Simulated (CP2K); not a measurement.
## Core excitations of 2-formylthiazole

Wanted: line positions and strengths at the S L₂,₃ edge of 2-formylthiazole.

Main program and level: CP2K 2026.2; linear-response TDDFT with core-valence separation, all-electron GAPW.

This is a report of a sequence of runs, with most program output left out.

## Step 1: Starting point

Bond lengths: O1–C2 1.231 Å, C2–C3 1.446 Å, C3–N4 1.319 Å, N4–C5 1.382 Å, C5–C6 1.379 Å, C3–S7 1.712 Å, C6–S7 1.715 Å, C2–H8 1.104 Å, C5–H9 1.084 Å, C6–H10 1.081 Å. Angles: O1–C2–C3 126.8°, O1–C2–H8 119.4°, C3–C2–H8 113.8°, C2–C3–N4 122.4°, C2–C3–S7 121.5°, N4–C3–S7 116.1°, C3–N4–C5 109.2°, N4–C5–C6 115.6°, N4–C5–H9 119.3°, C6–C5–H9 125.1°, C5–C6–S7 109.7°, C5–C6–H10 128.7°, S7–C6–H10 121.7°, C3–S7–C6 89.4°.

## Step 2: Geometry

The start structure is a rough guess, built from the bonding pattern.

run.inp reads:

```
&GLOBAL
  PROJECT mol
  RUN_TYPE GEO_OPT
  PRINT_LEVEL LOW
  PREFERRED_DIAG_LIBRARY SCALAPACK
&END GLOBAL
&MOTION
  &GEO_OPT
    OPTIMIZER BFGS
    MAX_ITER 60
    MAX_FORCE 6.0E-4
    MAX_DR 6.0E-3
    RMS_DR 3.0E-3
  &END GEO_OPT
&END MOTION
&FORCE_EVAL
  &DFT
    BASIS_SET_FILE_NAME BASIS_MOLOPT_UZH
    POTENTIAL_FILE_NAME POTENTIAL_UZH
    CHARGE 0
    &MGRID
      CUTOFF 320
      REL_CUTOFF 40
    &END MGRID
    &SCF
      EPS_SCF 1.0E-6
      MAX_SCF 60
    &END SCF
    &XC
      &XC_FUNCTIONAL PBE
      &END XC_FUNCTIONAL
    &END XC
  &END DFT
  &SUBSYS
    &CELL
      ABC 12 12 12
      PERIODIC XYZ
    &END CELL
    &TOPOLOGY
      &CENTER_COORDINATES
      &END CENTER_COORDINATES
    &END TOPOLOGY
    &COORD
      O    -2.672900   -1.167800   -0.800100
      C    -1.905800   -0.884800    0.119600
      C    -0.599900   -0.275900    0.003000
      N     0.151200   -0.010200    1.053600
      C     1.335000    0.565700    0.631800
      C     1.466000    0.728900   -0.730800
      S     0.060700    0.142800   -1.520400
      H    -2.205000   -1.100900    1.159600
      H     2.077700    0.851400    1.367500
      H     2.293000    1.150700   -1.283800
    &END COORD
    &KIND O
      BASIS_SET TZV2P-MOLOPT-PBE-GTH-q6
      POTENTIAL GTH-PBE-q6
    &END KIND
    &KIND C
      BASIS_SET TZV2P-MOLOPT-PBE-GTH-q4
      POTENTIAL GTH-PBE-q4
    &END KIND
    &KIND N
      BASIS_SET TZV2P-MOLOPT-PBE-GTH-q5
      POTENTIAL GTH-PBE-q5
    &END KIND
    &KIND S
      BASIS_SET TZV2P-MOLOPT-PBE-GTH-q6
      POTENTIAL GTH-PBE-q6
    &END KIND
    &KIND H
      BASIS_SET TZV2P-MOLOPT-PBE-GTH-q1
      POTENTIAL GTH-PBE-q1
    &END KIND
  &END SUBSYS
&END FORCE_EVAL
```

Started as:

```console
$ OMP_NUM_THREADS=2 cp2k.psmp -i run.inp -o run.out
```

The job ended after 4.8 min (2 threads of Arm Neoverse V1, shared host; peak memory 1 GiB).

The optimisation converged. Bond lengths (Å): O1–C2 1.228, C2–C3 1.469, C3–N4 1.324, C3–S7 1.744, N4–C5 1.363, C5–C6 1.383, C6–S7 1.706, C–H 1.086 to 1.113.

## Step 3: S L₂,₃ edge, PBEh(45%), aug-cc-pVDZ

One atom of each bonding pattern is excited: S7 (bonded to 2 C).

run.inp reads:

```
&GLOBAL
  PROJECT mol
  RUN_TYPE ENERGY
  PRINT_LEVEL LOW
  PREFERRED_DIAG_LIBRARY SCALAPACK
&END GLOBAL
&FORCE_EVAL
  &DFT
    BASIS_SET_FILE_NAME EMSL_BASIS_SETS
    POTENTIAL_FILE_NAME POTENTIAL
    AUTO_BASIS RI_XAS MEDIUM
    CHARGE 0
    &MGRID
      CUTOFF 300
      REL_CUTOFF 50
      NGRIDS 5
    &END MGRID
    &QS
      METHOD GAPW
    &END QS
    &POISSON
      PERIODIC NONE
      PSOLVER WAVELET
    &END POISSON
    &SCF
      SCF_GUESS ATOMIC
      EPS_SCF 1.0E-07
      MAX_SCF 60
    &END SCF
    &RELATIVISTIC
      METHOD ZORA
      ZORA_TYPE MP
      TRANSFORMATION ATOM
    &END RELATIVISTIC
    &XC
      &XC_FUNCTIONAL
        &HYB_GGA_XC_PBEH
          _BETA 0.45
        &END HYB_GGA_XC_PBEH
      &END XC_FUNCTIONAL
      &HF
        FRACTION 0.45
        &MEMORY
          MAX_MEMORY 4800
        &END MEMORY
      &END HF
    &END XC
    &XAS_TDP
      &DONOR_STATES
        DEFINE_EXCITED BY_INDEX
        ATOM_LIST 7
        STATE_TYPES 2p
        N_SEARCH 11
        LOCALIZE
      &END DONOR_STATES
      TAMM_DANCOFF T
      N_EXCITED 16
      EXCITATIONS RCS_SINGLET
      EXCITATIONS RCS_TRIPLET
      SOC
      GRID S 150 200
      &KERNEL
        RI_REGION 3
        &XC_FUNCTIONAL
          &HYB_GGA_XC_PBEH
            _BETA 0.45
          &END HYB_GGA_XC_PBEH
        &END XC_FUNCTIONAL
        &EXACT_EXCHANGE
          FRACTION 0.45
        &END EXACT_EXCHANGE
      &END KERNEL
    &END XAS_TDP
    &LOCALIZE
    &END LOCALIZE
  &END DFT
  &SUBSYS
    &CELL
      ABC 13 13 13
      PERIODIC NONE
    &END CELL
    &TOPOLOGY
      &CENTER_COORDINATES
      &END CENTER_COORDINATES
    &END TOPOLOGY
    &COORD
      O    -2.662348   -1.147084   -0.811550
      C    -1.934272   -0.889851    0.143347
      C    -0.607436   -0.272262    0.020334
      N     0.174299    0.005183    1.052274
      C     1.341903    0.564369    0.626188
      C     1.459515    0.719397   -0.743483
      S     0.061332    0.145556   -1.535274
      H    -2.227325   -1.112881    1.194057
      H     2.098908    0.852653    1.352911
      H     2.295423    1.134918   -1.298805
    &END COORD
    &KIND O
      BASIS_SET aug-cc-pVDZ
      POTENTIAL ALL
    &END KIND
    &KIND C
      BASIS_SET aug-cc-pVDZ
      POTENTIAL ALL
    &END KIND
    &KIND N
      BASIS_SET aug-cc-pVDZ
      POTENTIAL ALL
    &END KIND
    &KIND S
      BASIS_SET aug-cc-pVDZ
      POTENTIAL ALL
    &END KIND
    &KIND H
      BASIS_SET aug-cc-pVDZ
      POTENTIAL ALL
    &END KIND
  &END SUBSYS
&END FORCE_EVAL
```

Elapsed: 91 s, on 2 threads; peak memory 2 GiB; 2.6 min of CPU time.

192 basis functions. The leading line of an atom is its first one with 35 % of the strongest within 2.5 eV of its lowest line over the strength cut. The first lines with a strength over 0.0003, states within 0.01 eV together:

```
              atom  energy (eV)  states  strength, one atom
S7 (bonded to 2 C)       164.61       2              0.0004
                         164.69       2              0.0019
                         165.02       1              0.0019
                         165.76       2              0.0017
                         166.10       1              0.0037
                         166.83       2              0.0011
                         166.94       1              0.0009
```

Broadened with Gaussians of full width 0.5 eV, alike atoms added (oscillator strength per eV; rows of zeros left out):

```csv
E (eV),sum
163.50,0.001
164.25,0.001
164.50,0.004
164.75,0.006
165.00,0.005
165.25,0.002
165.50,0.002
165.75,0.005
166.00,0.008
166.25,0.006
166.50,0.003
166.75,0.014
167.00,0.025
167.25,0.014
167.50,0.006
167.75,0.010
168.00,0.021
168.25,0.017
168.50,0.006
168.75,0.004
169.00,0.007
169.25,0.007
169.50,0.004
169.75,0.003
170.00,0.005
170.25,0.005
170.50,0.002
170.75,0.001
171.00,0.001
171.25,0.002
```

## Step 4: GW2X correction, S L₂,₃ edge

Changed: GW2X switched on. The orbitals of the earlier run with this functional and basis are copied in, so most of the SCF is skipped.

run.inp: that of step 3 with these lines changed.

```diff
@@ -25,3 +25,3 @@
     &SCF
-      SCF_GUESS ATOMIC
+      SCF_GUESS RESTART
       EPS_SCF 1.0E-07
@@ -72,2 +72,4 @@
       &END KERNEL
+      &GW2X
+      &END GW2X
     &END XAS_TDP
```

Run time: 37 s. Hardware: 2 threads; peak memory 2.1 GiB; 60 s of CPU time.

The closing ENERGY line (-681.778 Ha) differs from the SCF total energy (-683.722 Ha); it is printed after the GW2X step and isn't used here.

The lowest line over the strength cut lies at 167.54 eV, against 164.61 eV (PBEh(45%), aug-cc-pVDZ).

Core ionisation energies at this level: S7 171.98/172.08/173.15 eV; the 2p½ level lies 1.12 eV above the 2p3/2 pair.

## Step 5: Another functional, S L₂,₃ edge

Changed: functional from PBEh(45%) to PBE.

run.inp: that of step 3 with these lines changed.

```diff
@@ -36,12 +36,5 @@
       &XC_FUNCTIONAL
-        &HYB_GGA_XC_PBEH
-          _BETA 0.45
-        &END HYB_GGA_XC_PBEH
+        &PBE
+        &END PBE
       &END XC_FUNCTIONAL
-      &HF
-        FRACTION 0.45
-        &MEMORY
-          MAX_MEMORY 4800
-        &END MEMORY
-      &END HF
     &END XC
@@ -64,9 +57,5 @@
         &XC_FUNCTIONAL
-          &HYB_GGA_XC_PBEH
-            _BETA 0.45
-          &END HYB_GGA_XC_PBEH
+          &PBE
+          &END PBE
         &END XC_FUNCTIONAL
-        &EXACT_EXCHANGE
-          FRACTION 0.45
-        &END EXACT_EXCHANGE
       &END KERNEL
```

The job ended after 79 s (2 threads; peak memory 1.2 GiB).

The lowest line over the strength cut lies at 156.20 eV, against 164.61 eV (PBEh(45%), aug-cc-pVDZ).

## Step 6: Another basis, S L₂,₃ edge

Changed: basis from aug-cc-pVDZ to aug-pc-1.

run.inp: that of step 3 with these lines changed.

```diff
@@ -98,3 +98,3 @@
     &KIND O
-      BASIS_SET aug-cc-pVDZ
+      BASIS_SET aug-pc-1
       POTENTIAL ALL
@@ -102,3 +102,3 @@
     &KIND C
-      BASIS_SET aug-cc-pVDZ
+      BASIS_SET aug-pc-1
       POTENTIAL ALL
@@ -106,3 +106,3 @@
     &KIND N
-      BASIS_SET aug-cc-pVDZ
+      BASIS_SET aug-pc-1
       POTENTIAL ALL
@@ -110,3 +110,3 @@
     &KIND S
-      BASIS_SET aug-cc-pVDZ
+      BASIS_SET aug-pc-1
       POTENTIAL ALL
@@ -114,3 +114,3 @@
     &KIND H
-      BASIS_SET aug-cc-pVDZ
+      BASIS_SET aug-pc-1
       POTENTIAL ALL
```

It took 89 s on 2 threads; peak memory 2 GiB.

The lowest line over the strength cut lies at 162.96 eV, against 164.61 eV (PBEh(45%), aug-cc-pVDZ).

```csv
atom,energy (eV),states,"strength, one atom"
S7 (bonded to 2 C),162.96,2,0.0003
,164.00,2,0.0021
,164.07,2,0.0006
,164.37,1,0.0021
```

## Step 7: Another input, S L₂,₃ edge

In this try the input is made faulty on purpose, to show what that does.

run.inp: that of step 3 with these lines changed.

```diff
@@ -27,3 +27,3 @@
       EPS_SCF 1.0E-07
-      MAX_SCF 60
+      MAX_SCF 3
     &END SCF
```

Elapsed: 30 s, on 2 threads; peak memory 1.8 GiB.

The run stopped without converging, so none of its numbers is a property of the system.

The fault put into the input: the SCF is cut at three steps.

## Step 8: The S L₂,₃ edge level by level

```
           level  exact exchange (%)  S7 (eV)
             PBE                   0    157.0
       PBEh(45%)                  45    164.8
PBEh(45%) + GW2X                  45    167.7
```

First maxima of the broadened partial spectra.

## Step 9: Summary of results

- S L₂,₃ edge, leading lines, PBEh(45%) + GW2X: S7 169.03 eV

Lines are vertical, at one geometry, with no vibrational structure. GW2X ionisation energies and lines can be off by 1 to 2 eV either way, and a good line position may hide errors that cancel. Rydberg lines, and the discretised continuum above threshold, depend on the basis and the box.

[Logs are printed without paths, hosts, clocks, repeated set-up lines and the standing remarks that a program may print on its own settings, such as how far it seeks lower states.]

[Hosts, paths, dates, database ids (printed as entryN), source tags and the programs' standing remarks are cut or masked in the printed files.]
